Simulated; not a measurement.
# Simulated STM of W(100)-(2x1)-O, hollow site

Aim: Tersoff-Hamann images and vacuum spectra of W(100)-(2x1)-O, hollow site.

Program: an electronic-structure code. Level of theory: plane-wave DFT, PBE, built-in PAW, in the first sound run; inputs show where later runs differ. Results are calculated unless marked as measured.

## Step 1: The starting structure

The cell holds 11 atoms: 10 W and 1 O. Cell: a = 6.320 Å, b = 3.160 Å, c = 23.963 Å, α = 90.0°, β = 90.0°, γ = 90.0°. Vacuum lies along c.

## Step 2: Relaxation

The structure is relaxed first, because levels and dipoles at a surface follow the positions of the outer atoms.

The input, input.yaml:

```yaml
crystal:
  lattice:
    - [6.32, 0.0, 0.0]
    - [0.0, 3.16, 0.0]
    - [0.0, 0.0, 23.9630676481]
  atoms:
    - { symbol: W, position: [0.0, 0.0, 0.3547125153] }
    - { symbol: W, position: [0.5, 0.0, 0.3547125153] }
    - { symbol: W, position: [0.25, 0.5, 0.4206473123] }
    - { symbol: W, position: [0.75, 0.5, 0.4206473123] }
    - { symbol: W, position: [0.0, 0.0, 0.4865821092] }
    - { symbol: W, position: [0.5, 0.0, 0.4865821092] }
    - { symbol: W, position: [0.25, 0.5, 0.5525169062] }
    - { symbol: W, position: [0.75, 0.5, 0.5525169062] }
    - { symbol: W, position: [0.0, 0.0, 0.6184517032] }
    - { symbol: W, position: [0.5, 0.0, 0.6184517032] }
    - { symbol: O, position: [0.25, 0.5, 0.6452874847] }
kpoints:
  mp_grid: { grid: [5, 9, 1] }
hamiltonian:
  xc: pbe
scf:
  occupations: { method: fermi_dirac, width: 0.1 }
  convergence: { dr2_threshold: 1.0e-08 }
efield:
  axis: 3
  dipole_correction: true
  ramp_position: 0.97
  ramp_width: 0.06
relax:
  f_tol: 0.015
  max_steps: 90
  constraints: [{ sites: [0, 1, 2, 3] }]
output:
  write_potential: true
  write_density: true
  volumetric_format: npy
```

Launch:

```console
$ dft run input.yaml --threads 4 --pin off --max-ram 6144MiB --backend cpu --events-out ev --progress --plain --runs-dir out
```

Numbers of over 12 decimals in the logs are rounded to 6 here.

The log of the run:

```text
Engine: dft, aarch64-unknown-linux-gnu
Pseudopotentials: kind: paw
Pseudopotential: W, paw, valence charge 14, recommended cutoff 420 eV (normal), W.paw
Pseudopotential: O, paw, valence charge 6, recommended cutoff 420 eV (normal), O.paw
Functional definition: PBE
  parameter kappa = 0.804
  parameter beta = 0.066725
  exchange = pbe_x(kappa = kappa, mu = beta*pi^2/3)
  correlation = pbe_c(beta = beta)
Crystal: 11 atoms, lattice volume = 478.571 Å³
Basis set: ecut = 420 eV, 9371 PW (Γ), exchange–correlation on 90×48×324 points (8 copies of the dense FFT grid, shifted against one another)
Bands: 88, of which v1, the nominal top of the filled ones, is band 73 counted from 1 (72 counted from 0)
Symmetry: 4 space group operations
Space group: Pmm2 (ITA 25), of the structure as read, at distance tolerance 7.8e-5 Å
k-points: 15 of 45
Non-local potential: W, projectors of the file, l = 0: 3, l = 1: 2, l = 2: 2, l = 3: 1
Non-local potential: O, projectors of the file, l = 0: 2, l = 1: 2, l = 2: 1
PAW form: soft (Blöchl's): semilocal exchange-correlation on the pseudo side does not see the compensation charge
PAW one-centre angular grid: W, 590 points (default); XC on 64 Gauss nodes
PAW one-centre angular grid: O, 110 points (default); XC on 64 Gauss nodes
Initial density: superposition of atomic densities (neutral atoms: chi_scale 0, normalization atom), corrected by the library's trained network
Initial wavefunctions: pseudopotential atomic-orbital guess
Functional: x = pbe(κ = 0.804, μ = 0.219515), c = pbe(β = 0.066725)
SCF iter   1: F=—  HF=-104406.221023 eV  |F-HF|=—  |Δ(HF+E_count)|=         —  Δρ=6.00e-3  dr2=5.88e-1  ethr=1.77e-3  p=0.011 e·Å  D=4.03e-3 V/Å  ΔV_dip=-0.10 eV  dr2_dipole=1.70e-1  V_vac-E_F(+/−)=4.15/4.25 eV  ⟨swp⟩=9.3  Hψ=6566  notcnv=0
efield: sawtooth ramp at fractional position 0.9700 (set: `efield.ramp_position`, or a place that a band, a saddle search or an elastic batch's reference lends), width 0.0600; the density the first Hamiltonian is built on has a dipole p = 0.011 e·Å; the dipole correction subtracts the counter field D = 4.03e-3 V/Å, which shifts the + side's vacuum level by -0.10 eV against the − side's; the planar-averaged density in the ramp window peaks in size at 2.0e-5 e/Å³
preconditioner: auto → LDOS  [metal: Δε(μ)=0.038 eV  Ē_g=5.162 eV  σ=0.100 eV  W_gap=0.10  n_scr=86 (ndim 8)  ℏωp=13.8 eV  f_vac=0.573  D(μ)=9.29/eV (n_scr^D=40)  β→1.0]
SCF iter   2: F=—  HF=-104406.206576 eV  |F-HF|=—  |Δ(HF+E_count)|=   1.44e-2  Δρ=3.97e-3  dr2=1.93e-1  ethr=4.03e-4  p=0.055 e·Å  D=2.08e-2 V/Å  ΔV_dip=-0.50 eV  dr2_dipole=2.54e-3  V_vac-E_F(+/−)=3.75/4.25 eV  ⟨swp⟩=2.7  Hψ=2264  notcnv=0
SCF iter   3: F=—  HF=-104406.184303 eV  |F-HF|=—  |Δ(HF+E_count)|=   2.23e-2  Δρ=1.17e-3  dr2=1.81e-2  ethr=1.32e-4  p=0.052 e·Å  D=1.97e-2 V/Å  ΔV_dip=-0.47 eV  dr2_dipole=4.23e-4  V_vac-E_F(+/−)=3.79/4.26 eV  ⟨swp⟩=2.1  Hψ=2014  notcnv=0
SCF iter   4: F=—  HF=-104406.182731 eV  |F-HF|=—  |Δ(HF+E_count)|=   1.57e-3  Δρ=2.47e-4  dr2=4.73e-4  ethr=1.24e-5  p=0.057 e·Å  D=2.15e-2 V/Å  ΔV_dip=-0.52 eV  dr2_dipole=7.23e-6  V_vac-E_F(+/−)=3.74/4.26 eV  ⟨swp⟩=2.2  Hψ=1802  notcnv=0
SCF iter   5: F=—  HF=-104406.182818 eV  |F-HF|=—  |Δ(HF+E_count)|=   8.67e-5  Δρ=9.64e-5  dr2=6.43e-5  ethr=3.24e-7  p=0.059 e·Å  D=2.23e-2 V/Å  ΔV_dip=-0.53 eV  dr2_dipole=4.11e-7  V_vac-E_F(+/−)=3.72/4.25 eV  ⟨swp⟩=3.7  Hψ=2905  notcnv=0
SCF iter   6: F=—  HF=-104406.182819 eV  |F-HF|=—  |Δ(HF+E_count)|=   1.37e-6  Δρ=4.30e-5  dr2=1.74e-5  ethr=4.41e-8  p=0.060 e·Å  D=2.27e-2 V/Å  ΔV_dip=-0.54 eV  dr2_dipole=2.09e-7  V_vac-E_F(+/−)=3.71/4.26 eV  ⟨swp⟩=2.4  Hψ=2270  notcnv=0
SCF iter   7: F=—  HF=-104406.182825 eV  |F-HF|=—  |Δ(HF+E_count)|=   5.77e-6  Δρ=1.06e-5  dr2=9.41e-7  ethr=1.19e-8  p=0.060 e·Å  D=2.28e-2 V/Å  ΔV_dip=-0.55 eV  dr2_dipole=1.34e-9  V_vac-E_F(+/−)=3.71/4.26 eV  ⟨swp⟩=2.7  Hψ=2507  notcnv=0
SCF iter   8: F=—  HF=-104406.183205 eV  |F-HF|=—  |Δ(HF+E_count)|=   3.80e-4  Δρ=3.79e-6  dr2=1.83e-7  ethr=6.45e-10  p=0.060 e·Å  D=2.28e-2 V/Å  ΔV_dip=-0.55 eV  dr2_dipole=8.93e-9  V_vac-E_F(+/−)=3.71/4.26 eV  ⟨swp⟩=2.3  Hψ=1885  notcnv=0
SCF iter   9: F=—  HF=-104406.183205 eV  |F-HF|=—  |Δ(HF+E_count)|=   1.14e-7  Δρ=1.23e-6  dr2=1.58e-8  ethr=1.26e-10  p=0.060 e·Å  D=2.29e-2 V/Å  ΔV_dip=-0.55 eV  dr2_dipole=1.96e-9  V_vac-E_F(+/−)=3.71/4.26 eV  ⟨swp⟩=2.3  Hψ=1858  notcnv=0
SCF iter  10: F=-104406.183205 eV  HF=-104406.183205 eV  |F-HF|=1.22e-9  |Δ(HF+E_count)|=   2.07e-8  Δρ=5.59e-7  dr2=4.55e-9  ethr=6.85e-12  p=0.060 e·Å  D=2.29e-2 V/Å  ΔV_dip=-0.55 eV  dr2_dipole=1.50e-10  V_vac-E_F(+/−)=3.71/4.26 eV  ⟨swp⟩=11.5  Hψ=9865  notcnv=0
SCF 1 converged in 10 iterations: F = -104406.183205 eV  dr2 = 4.55e-9
  greatest PAW one-centre occupation: 1.000 electrons in one spin orbital (limit 2), on the W atom at site 1 (counted from 0), in its partial waves of l = 0
relax step   1: F+E_penalty+E_count = -104406.18320519 eV  Δ(F+E_penalty+E_count) = +0.000e0 eV  max|allowed force component| = 1.397e0 eV/Å  Δτ_max = 0.0000 Å  (10 SCF iters, accepted)
Initial density: handed on by an earlier stage of this run
Initial wavefunctions: those handed on with the density
SCF iter   1: F=—  HF=-104406.154498 eV  |F-HF|=—  |Δ(HF+E_count)|=         —  Δρ=1.11e-2  dr2=6.36e0  ethr=3.10e-3  p=0.060 e·Å  D=2.29e-2 V/Å  ΔV_dip=-0.55 eV  dr2_dipole=2.30e0  V_vac-E_F(+/−)=3.76/4.31 eV  ⟨swp⟩=5.5  Hψ=3464  notcnv=0
efield: sawtooth ramp at fractional position 0.9700 (set: `efield.ramp_position`, or a place that a band, a saddle search or an elastic batch's reference lends), width 0.0600; the density the first Hamiltonian is built on has a dipole p = 0.060 e·Å; the dipole correction subtracts the counter field D = 2.29e-2 V/Å, which shifts the + side's vacuum level by -0.55 eV against the − side's; the planar-averaged density in the ramp window peaks in size at 1.1e-6 e/Å³
preconditioner: auto → LDOS  [metal: Δε(μ)=0.018 eV  Ē_g=5.188 eV  σ=0.100 eV  W_gap=0.04  n_scr=86 (ndim 8)  ℏωp=13.8 eV  f_vac=0.576  D(μ)=10.99/eV (n_scr^D=52)  β→1.0]
SCF iter   2: F=—  HF=-104406.010345 eV  |F-HF|=—  |Δ(HF+E_count)|=   1.44e-1  Δρ=2.69e-3  dr2=5.89e-2  ethr=3.10e-3  p=0.048 e·Å  D=1.83e-2 V/Å  ΔV_dip=-0.44 eV  dr2_dipole=2.04e-3  V_vac-E_F(+/−)=3.82/4.26 eV  ⟨swp⟩=2.0  Hψ=1674  notcnv=0
SCF iter   3: F=—  HF=-104406.000102 eV  |F-HF|=—  |Δ(HF+E_count)|=   1.02e-2  Δρ=1.68e-3  dr2=3.93e-2  ethr=4.03e-5  p=0.044 e·Å  D=1.66e-2 V/Å  ΔV_dip=-0.40 eV  dr2_dipole=1.48e-3  V_vac-E_F(+/−)=3.86/4.26 eV  ⟨swp⟩=3.1  Hψ=2987  notcnv=0
[...]
relax step   6: F+E_penalty+E_count = -104406.28995886 eV  Δ(F+E_penalty+E_count) = -2.597e-2 eV  max|allowed force component| = 2.970e-1 eV/Å  Δτ_max = 0.1492 Å  (10 SCF iters, accepted)
[...]
relax step   7: F+E_penalty+E_count = -104406.23871337 eV  Δ(F+E_penalty+E_count) = +5.125e-2 eV  max|allowed force component| = 9.182e-1 eV/Å  Δτ_max = 0.1093 Å  (10 SCF iters, rejected (line search))
[...]
relax step   8: F+E_penalty+E_count = -104406.30302902 eV  Δ(F+E_penalty+E_count) = -1.307e-2 eV  max|allowed force component| = 1.307e-1 eV/Å  Δτ_max = 0.0533 Å  (10 SCF iters, accepted)
[...]
relax step   9: F+E_penalty+E_count = -104406.30368584 eV  Δ(F+E_penalty+E_count) = -6.568e-4 eV  max|allowed force component| = 9.505e-2 eV/Å  Δτ_max = 0.0375 Å  (9 SCF iters, accepted)
SCF iter   1: F=—  HF=-104406.306315 eV  |F-HF|=—  |Δ(HF+E_count)|=         —  Δρ=1.06e-3  dr2=1.54e-2  ethr=5.57e-5  p=0.016 e·Å  D=6.10e-3 V/Å  ΔV_dip=-0.15 eV  dr2_dipole=5.52e-3  V_vac-E_F(+/−)=4.07/4.22 eV  ⟨swp⟩=2.0  Hψ=2360  notcnv=0
efield: sawtooth ramp at fractional position 0.9700 (set: `efield.ramp_position`, or a place that a band, a saddle search or an elastic batch's reference lends), width 0.0600; the density the first Hamiltonian is built on has a dipole p = 0.016 e·Å; the dipole correction subtracts the counter field D = 6.10e-3 V/Å, which shifts the + side's vacuum level by -0.15 eV against the − side's; the planar-averaged density in the ramp window peaks in size at 2.7e-6 e/Å³
preconditioner: auto → LDOS  [metal: Δε(μ)=0.020 eV  Ē_g=5.109 eV  σ=0.100 eV  W_gap=0.05  n_scr=86 (ndim 8)  ℏωp=13.8 eV  f_vac=0.571  D(μ)=9.43/eV (n_scr^D=40)  β→1.0]
SCF iter   2: F=—  HF=-104406.305705 eV  |F-HF|=—  |Δ(HF+E_count)|=   6.10e-4  Δρ=5.98e-4  dr2=3.08e-3  ethr=1.05e-5  p=0.018 e·Å  D=6.73e-3 V/Å  ΔV_dip=-0.16 eV  dr2_dipole=2.46e-8  V_vac-E_F(+/−)=4.07/4.23 eV  ⟨swp⟩=2.1  Hψ=2035  notcnv=0
SCF iter   3: F=—  HF=-104406.305219 eV  |F-HF|=—  |Δ(HF+E_count)|=   4.86e-4  Δρ=2.37e-4  dr2=6.88e-4  ethr=2.11e-6  p=0.018 e·Å  D=6.79e-3 V/Å  ΔV_dip=-0.16 eV  dr2_dipole=6.78e-6  V_vac-E_F(+/−)=4.07/4.23 eV  ⟨swp⟩=3.0  Hψ=2803  notcnv=0
SCF iter   4: F=—  HF=-104406.305069 eV  |F-HF|=—  |Δ(HF+E_count)|=   1.50e-4  Δρ=5.51e-5  dr2=3.33e-5  ethr=4.71e-7  p=0.018 e·Å  D=6.83e-3 V/Å  ΔV_dip=-0.16 eV  dr2_dipole=3.87e-6  V_vac-E_F(+/−)=4.07/4.23 eV  ⟨swp⟩=2.1  Hψ=1866  notcnv=0
SCF iter   5: F=—  HF=-104406.304973 eV  |F-HF|=—  |Δ(HF+E_count)|=   9.60e-5  Δρ=1.27e-5  dr2=1.44e-6  ethr=2.28e-8  p=0.018 e·Å  D=6.87e-3 V/Å  ΔV_dip=-0.16 eV  dr2_dipole=2.98e-7  V_vac-E_F(+/−)=4.06/4.23 eV  ⟨swp⟩=2.2  Hψ=2291  notcnv=0
SCF iter   6: F=—  HF=-104406.305361 eV  |F-HF|=—  |Δ(HF+E_count)|=   3.88e-4  Δρ=5.33e-6  dr2=3.37e-7  ethr=9.86e-10  p=0.018 e·Å  D=6.89e-3 V/Å  ΔV_dip=-0.17 eV  dr2_dipole=5.90e-8  V_vac-E_F(+/−)=4.06/4.23 eV  ⟨swp⟩=3.6  Hψ=2677  notcnv=0
SCF iter   7: F=—  HF=-104406.305361 eV  |F-HF|=—  |Δ(HF+E_count)|=   9.31e-8  Δρ=2.43e-6  dr2=4.18e-8  ethr=2.31e-10  p=0.018 e·Å  D=6.91e-3 V/Å  ΔV_dip=-0.17 eV  dr2_dipole=4.06e-11  V_vac-E_F(+/−)=4.06/4.23 eV  ⟨swp⟩=2.5  Hψ=2123  notcnv=0
SCF iter   8: F=-104406.305361 eV  HF=-104406.305361 eV  |F-HF|=1.78e-8  |Δ(HF+E_count)|=   6.85e-9  Δρ=9.65e-7  dr2=6.09e-9  ethr=6.85e-12  p=0.018 e·Å  D=6.91e-3 V/Å  ΔV_dip=-0.17 eV  dr2_dipole=1.29e-11  V_vac-E_F(+/−)=4.06/4.23 eV  ⟨swp⟩=11.7  Hψ=10374  notcnv=0
SCF 10 converged in 8 iterations: F = -104406.305361 eV  dr2 = 6.09e-9
relax step  10: F+E_penalty+E_count = -104406.30536124 eV  Δ(F+E_penalty+E_count) = -1.675e-3 eV  max|allowed force component| = 1.452e-2 eV/Å  Δτ_max = 0.0195 Å  (8 SCF iters, accepted)
NSCF: frozen V_eff on 15 k-points
the band table was solved once a step of the walk had ended and its energy, with any forces and stress, was formed, with the checks that follow a solve (6103 applications of the Hamiltonian). They found nothing against the state; the energy, forces and stress were not computed again (output.eigenvalues in the input reference)
WARN: The output density's exchange-correlation potential varies sharply where the density is thin. Do not read a vacuum level from v_tot or v_xc, or from such a field of the output density. On a cell that repeats whose density bears no net charge and no dipole along the vacuum's axis use v_es (v_loc + v_h of the components); under efield.dipole_correction with no amplitude use v_es + v_field, which holds any externa [...]
SCF converged after 8 iterations
Free energy (F): -104406.305361 eV
Harris-Foulkes:  -104406.305361 eV  (|F-HF|=1.78e-8)
Internal energy: -104405.990664 eV  (E = F + TS)
E sigma→0 (E₀):  -104406.148013 eV
Entropy (-TS):   -0.314697 eV (-28.609 meV/atom)
Fermi energy:    5.020266 eV
Dipole field:    D = 0.006911 V/Å  (p = 0.018278 e·Å, saw-weighted, corrected)
Work function:   Φ+ = 4.0641 eV   Φ− = 4.2297 eV
Levels:          The Fermi level and band energies are counted from a zero that moves with the ramp; work functions are not
--- Per-component energies (eV) ---
  E_band       = -3289.919376
  E_kinetic    = 4651.410435
  E_local      = -174427.033148  (includes V_loc(G=0)·N_el)
  E_nonlocal   = 62.426832
  E_hartree    = 85085.659055
  E_xc         = -2728.726350
  E_vxc        = -2462.979563  (∫ρ·V_xc dr)
  E_paw        = -85782.989337  (= ΣΔE_a)
  E_vpaw       = -1285.207141  (= ΣTr[D̂ρ^β])
  E_aug_tail   = 0.001777  (compensation charges beyond the density's cutoff)
  E_efield     = 0.000063  (sawtooth field / dipole correction)
  E_vefield    = 0.154699  (∫n·V_field dr)
  E_ewald      = 68733.260009
  E_smearing   = -0.314697  (= −TS)
  E_closure    = 0.000000  (closes the sum)
  Σ components = -104406.305361   (vs F -104406.305361, Δ=0.00e0)
--- Forces (eV/Å), atoms counted from 1 ---
  atom   1  W     -0.08117345     0.00000000     1.37332751
  atom   2  W      0.08117345     0.00000000     1.37332751
  atom   3  W     -0.00000000     0.00000000    -1.19863045
  atom   4  W     -0.00000000     0.00000000    -1.55113326
  atom   5  W     -0.00235848     0.00000000     0.00565170
  atom   6  W      0.00235848     0.00000000     0.00565170
  atom   7  W     -0.00000000     0.00000000    -0.00261911
  atom   8  W      0.00000000     0.00000000     0.00548079
  atom   9  W     -0.01451521     0.00000000    -0.00229869
  atom  10  W      0.01451521     0.00000000    -0.00229869
  atom  11  O     -0.00000000     0.00000000    -0.00640104
  max |Σ_I F_I| component: 5.80e-5 eV/Å
--- Band table (eV; the first three rows and the last of 15) ---
  k-point 0: bands = [... 69 lower, 4.3287, 4.5016, 4.5314, 4.7283, 5.0062, 5.0791, 5.1924, 5.3990, ... 11 higher]
  k-point 1: bands = [... 69 lower, 4.4514, 4.5500, 4.6563, 4.7916, 4.8999, 5.1022, 5.1333, 5.3616, ... 11 higher]
  k-point 2: bands = [... 69 lower, 4.1876, 4.2470, 4.6166, 4.8095, 5.0939, 5.2266, 5.6079, 5.6440, ... 11 higher]
  k-point 14: bands = [... 69 lower, 4.1239, 4.7143, 5.0356, 5.3295, 5.7126, 5.8149, 5.9391, 6.0155, ... 11 higher]
--- Relaxed structure (10 steps of the walk, 8 accepted, 0 SCFs on fresh bases) ---
  F+E_penalty+E_count = -104406.30536124 eV   max|allowed force component| = 1.452e-2 eV/Å
  atoms:
    - { symbol: W, position: [0.0, 0.0, 0.3547125153] }
    - { symbol: W, position: [0.500000, 0.0, 0.3547125153] }
    - { symbol: W, position: [0.250000, 0.500000, 0.4206473123] }
    - { symbol: W, position: [0.75, 0.500000, 0.4206473123] }
    - { symbol: W, position: [0.00236454, 0.0, 0.487648] }
    - { symbol: W, position: [0.497635, 0.0, 0.487648] }
    - { symbol: W, position: [0.250000, 0.500000, 0.553874] }
    - { symbol: W, position: [0.75, 0.500000, 0.553939] }
    - { symbol: W, position: [-0.028837, 0.0, 0.619410] }
    - { symbol: W, position: [0.528837, 0.0, 0.619410] }
    - { symbol: O, position: [0.250000, 0.500000, 0.641594] }
```

Elapsed: 3.7 min, on 4 threads of Arm Neoverse V1, shared host; peak memory 1.3 GiB; 15 min of CPU time.

The steps of the relaxation:

| step | energy less that of the first step (eV) | largest force component (eV/Å) |
| --- | --- | --- |
| 1 | 0.0000 | 1.3969 |
| 2 | 0.1905 | 2.6790 |
| 3 | -0.0792 | 0.1340 |
| 4 | -0.0805 | 0.0226 |
| 5 | -0.0808 | 0.0300 |
| 6 | -0.1068 | 0.2970 |
| 7 | -0.0555 | 0.9182 |
| 8 | -0.1198 | 0.1307 |
| 9 | -0.1205 | 0.0950 |
| 10 | -0.1222 | 0.0145 |

Relaxation steps 2, 7 were tried and not accepted.

Forces are held to the 4 operations that the run works with; a distortion that breaks them can't arise in this run.

The atoms that moved most (Å):

| atom | dx | dy | dz | length |
| --- | --- | --- | --- | --- |
| W9 | -0.182 | 0.000 | 0.023 | 0.184 |
| W10 | 0.182 | 0.000 | 0.023 | 0.184 |
| O11 | 0.000 | 0.000 | -0.088 | 0.088 |
| W8 | 0.000 | 0.000 | 0.034 | 0.034 |
| W7 | 0.000 | 0.000 | 0.033 | 0.033 |
| W5 | 0.015 | 0.000 | 0.026 | 0.030 |
| W6 | -0.015 | 0.000 | 0.026 | 0.030 |

Final coordinates:

```cif
data_structure
_symmetry_space_group_name_H-M 'P 1'
_symmetry_Int_Tables_number 1
_cell_length_a 6.3200
_cell_length_b 3.1600
_cell_length_c 23.9631
_cell_angle_alpha 90.000
_cell_angle_beta 90.000
_cell_angle_gamma 90.000
_cell_volume 478.57
loop_
_atom_site_label
_atom_site_type_symbol
_atom_site_fract_x
_atom_site_fract_y
_atom_site_fract_z
_atom_site_occupancy
W1 W 0.00000 0.00000 0.35471 1
W2 W 0.50000 0.00000 0.35471 1
W3 W 0.25000 0.50000 0.42065 1
W4 W 0.75000 0.50000 0.42065 1
W5 W 0.00236 0.00000 0.48765 1
W6 W 0.49764 0.00000 0.48765 1
W7 W 0.25000 0.50000 0.55387 1
W8 W 0.75000 0.50000 0.55394 1
W9 W 0.97116 0.00000 0.61941 1
W10 W 0.52884 0.00000 0.61941 1
O11 O 0.25000 0.50000 0.64159 1
```

This step gave:

```
energy at zero smearing        : -104406.1480 eV
work function, upper face      : 4.064 eV
work function, lower face      : 4.230 eV
dipole along the normal        : 0.01828 e·Å
step between the vacuum levels : -0.1656 eV
```

The relaxation took 10 steps and lowered the energy by 0.12 eV; the largest force on the free atoms ends at 0.015 eV/Å.

The work function of the upper face is 4.06 eV.

(Part 1 of 3 ends here.)

[Logs are printed without paths, hosts, clocks, repeated set-up lines and the standing remarks that a program may print on its own settings, such as how far it seeks lower states.]

[Hosts, paths, dates, database ids (printed as entryN), source tags and the programs' standing remarks are cut or masked in the printed files.]
